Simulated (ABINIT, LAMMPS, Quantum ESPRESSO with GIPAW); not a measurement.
# Quadrupole coupling and asymmetry of ¹⁷O in a Si–O–Si bridge of boron-doped silica glass, estimated from the bond angle

## What is wanted

The ¹⁷O NMR spectrum of a silica-based glass carries information on its Si–O–Si angles, and so on how the network responds to doping, densification or stress. Using it requires a link between the angle and two spectral parameters, the quadrupole coupling constant $C_Q$ and the asymmetry parameter $\eta$. This memo tests the simplest such link, the Townes–Dailey picture, on one bridging oxygen in a periodic 43-atom model of the glass, Si₁₁B₄O₂₈. The asymmetry follows from the angle alone. The coupling also needs one calibration, taken from another bridging oxygen in the same structure.

## The model

The picture assumes that the field gradient at the nucleus comes only from unequal populations $N_i$ of the three oxygen 2p orbitals:

$$V_{ii}\propto-\left[N_i-\tfrac12(N_j+N_k)\right].$$

Two equivalent hybrids, each with s character $a$, are assumed to point exactly along the bonds. Their orthogonality requires $a+(1-a)\cos\Omega=0$, hence

$$a=\frac{\cos\Omega}{\cos\Omega-1}.$$

The in-plane lone pair takes the remaining s character, $1-2a$, and the out-of-plane lone pair is pure p. Each lone pair holds 2 electrons and each bond hybrid $2-\delta$. Projected on the axes, the missing p electrons are $\delta$ along the cation–cation direction, $\delta(1-2a)$ along the bisector of the angle and none out of plane. The three gradient components are then proportional to $\delta(\tfrac12+a)$, $\delta(\tfrac12-2a)$ and $-\delta(1-a)$, which sum to zero as they must. For $a>\tfrac14$ the first is the largest, so that

$$|V_{zz}|=K\left(\tfrac12+a\right),\qquad \eta=\frac{3(1-2a)}{1+2a}.$$

The unknown $\delta$ drops out of $\eta$. In $V_{zz}$ it is absorbed in $K$, on the assumption that it is the same at both sites.

| quantity | symbol | value | unit | origin |
| --- | --- | --- | --- | --- |
| Si–O–Si angle | $\Omega$ | 160.8 | degrees | from the cell |
| mean Si–O bond length | $d$ | 1.626 | Å | from the cell |
| angle at the calibration site | $\Omega_a$ | 137.8 | degrees | from the cell |
| mean bond length there | $d_a$ | 1.627 | Å | from the cell |
| computed V_zz there, magnitude | $∣V_a∣$ | 8.221 | 10²¹ V/m² | computed [1] |
| quadrupole moment of ¹⁷O | $Q$ | −0.02558 | barn | tabulated nuclear quadrupole moment (Pyykkö's 2018 table) |

[1] Computed: ABINIT, PBE, k mesh 2×2×2, field gradient with PAW reconstruction, scalar-relativistic, melt-quenched model relaxed by DFT.

Constants: $h$ = 4.1357×10⁻¹⁵ eV s.

## Working

**Asymmetry.** The angle gives

$$\cos\Omega=\cos(160.8^\circ)=-0.9444,$$

$$a=\frac{-0.9444}{-0.9444-1}=0.4857,$$

$$\eta=\frac{3(1-2\times0.4857)}{1+2\times0.4857}=0.044.$$

**Calibration.** At the other oxygen $\cos\Omega_a=\cos(137.8^\circ)=-0.7408$, so

$$a_a=\frac{-0.7408}{-0.7408-1}=0.4256,$$

$$K=\frac{|V_a|}{\tfrac12+a_a}=\frac{8.221\times10^{21}}{0.5+0.4256}=8.882\times10^{21}\ \text{V/m}^2.$$

**Coupling.** Back at the site of interest,

$$|V_{zz}|=8.882\times10^{21}\times(0.5+0.4857)=8.75\times10^{21}\ \text{V/m}^2.$$

With $1\ \text{barn}=10^{-28}\ \text{m}^2$ and $h$ in eV s, the elementary charge cancels:

$$|C_Q|=\frac{|eQV_{zz}|}{h}=\frac{0.02558\times10^{-28}\times8.75\times10^{21}}{4.1357\times10^{-15}}\ \text{Hz}=5.41\ \text{MHz}.$$

| step | symbol | value | unit |
| --- | --- | --- | --- |
| cosine of the angle | $\cos\Omega$ | −0.9444 | – |
| s character of the bond hybrids | $a$ | 0.4857 | – |
| asymmetry parameter | $\eta$ | 0.044 | – |
| s character at the calibration site | $a_a$ | 0.4256 | – |
| calibration constant | $K$ | 8.882 | 10²¹ V/m² |
| predicted ∣V_zz∣ | $∣V_{zz}∣$ | 8.75 | 10²¹ V/m² |
| quadrupole coupling constant, magnitude | $∣C_Q∣$ | 5.41 | MHz |

## How far the answer holds

The reference is a density-functional calculation (PBE, with PAW reconstruction of the field gradient) on the same relaxed structure, not a measurement.

| quantity | model | reference value | unit | model less reference |
| --- | --- | --- | --- | --- |
| ∣V_zz∣ | 8.75 | 9.64 (a) | 10²¹ V/m² | −0.89 (−9.2 %) |
| asymmetry parameter | 0.044 | 0.054 (a) | – | −0.0100 |

(a) Full calculation, as in [1].

**The gradient** is 9.2 % too low. Since the calibration value comes from the same calculation, only the change between the two sites is being tested. The model makes the gradient rise by about 6 %, whereas the computed rise is about 17 %. Most of the rise between the two sites is therefore missing. The failure also shows in the linear limit: at $\Omega=180^\circ$ the model reaches its maximum, $K=8.882\times10^{21}\ \text{V/m}^2$, which is still below the computed gradient at 160.8°.

The possible causes can be sorted:

- **Bond length** is not a likely cause. The mean lengths at the two sites differ by only 0.001 Å.
- **π donation** from the lone pairs puts holes in the transverse p orbitals and lowers $V_{zz}$. If it grows as the bridge opens, as is commonly argued, it makes the model's rise too large, not too small.
- **The charge of the two neighbouring cations** acts in the right direction. A point charge contributes in proportion to $3\cos^2\theta-1$, where $\theta$ is measured from the cation–cation direction and $\cos\theta=\sin(\Omega/2)$. This factor grows by roughly a fifth between the two angles. It can steepen the trend, but could supply the whole computed rise only if it dominated the gradient.
- **A variable $\delta$** would close the gap if it were about 10 % larger here than at the calibration site. This is a measure of the discrepancy, not a demonstrated mechanism.

Empirical fits for bridging oxygens raise $(\tfrac12+a)$ to a power near two. That would add about another 6 % here and remove rather more than half of the shortfall.

**The asymmetry** is low by 0.010, about a fifth of its value. By the definition of $\eta$, this corresponds to an error in the difference of the two transverse components of only about 1 % of $V_{zz}$. Bent bonds or distant charges could easily produce it. π donation from the out-of-plane lone pair alone can act either way: a very small amount lowers $\eta$, while a larger one reverses the order of the two transverse components and raises it again. The small value itself is a weak test, because any model with the right symmetry gives $\eta=0$ for a linear bridge with axially symmetric surroundings.

## What would do better

For this site, the directly computed gradient should replace the estimate. For a general relation, gradients at many bridging oxygens, spread over angle and bond length and taken from several glass models, should be used to fit the power and the bond-length term. Comparison with experiment also needs an average over thermal motion, which lowers measured couplings, and over the broad distribution of sites in a real glass. An error of PBE common to both oxygens largely cancels in the test above, but remains in the coupling in MHz.

## Use in an experiment

The estimate of 5.41 MHz is good enough for choosing a magnetic field and spectral window. The second-order width of the central line goes as $C_Q^2$ divided by the Larmor frequency, so the coupling error makes the predicted width nearly a fifth too small. A modest margin covers that.

It is not good enough for reading an angle from a measured coupling. The 9 % miss exceeds the model's entire change between the two sites, and couplings above its linear limit correspond to no angle at all. The asymmetry does better in principle: near this geometry, an error of 0.010 shifts the inferred angle by about 2°. The measurement must be equally sharp, however, since values of $\eta$ between 0 and 0.1 already cover angles from 180° down to about 150°.

Measured cost of this study's runs, whether or not they are used above (Si11B4O28, 43 atoms), on shared hosts:

| program | run | level | k-mesh | cutoff | hardware | wall time |
| --- | --- | --- | --- | --- | --- | --- |
| LAMMPS | dynamics of 44663 steps in all | – | – | – | 1 thread of Intel Xeon at 2.30GHz | – |
| Quantum ESPRESSO's pw.x | cell relaxation | PBE | 1×1×1 | 50 Ry | 4 MPI ranks of Arm Neoverse V2 | 22 min |
| ABINIT | – | PBE | 2×2×2 | 20 Ha | 4 MPI ranks of Arm Neoverse V2 | – |
| Quantum ESPRESSO's pw.x | SCF | PBE | 1×1×1 | 50 Ry | 4 MPI ranks of Arm Neoverse V2 | 2.9 min |

[This study's Quantum ESPRESSO runs used a patched development version (8.0dev).]
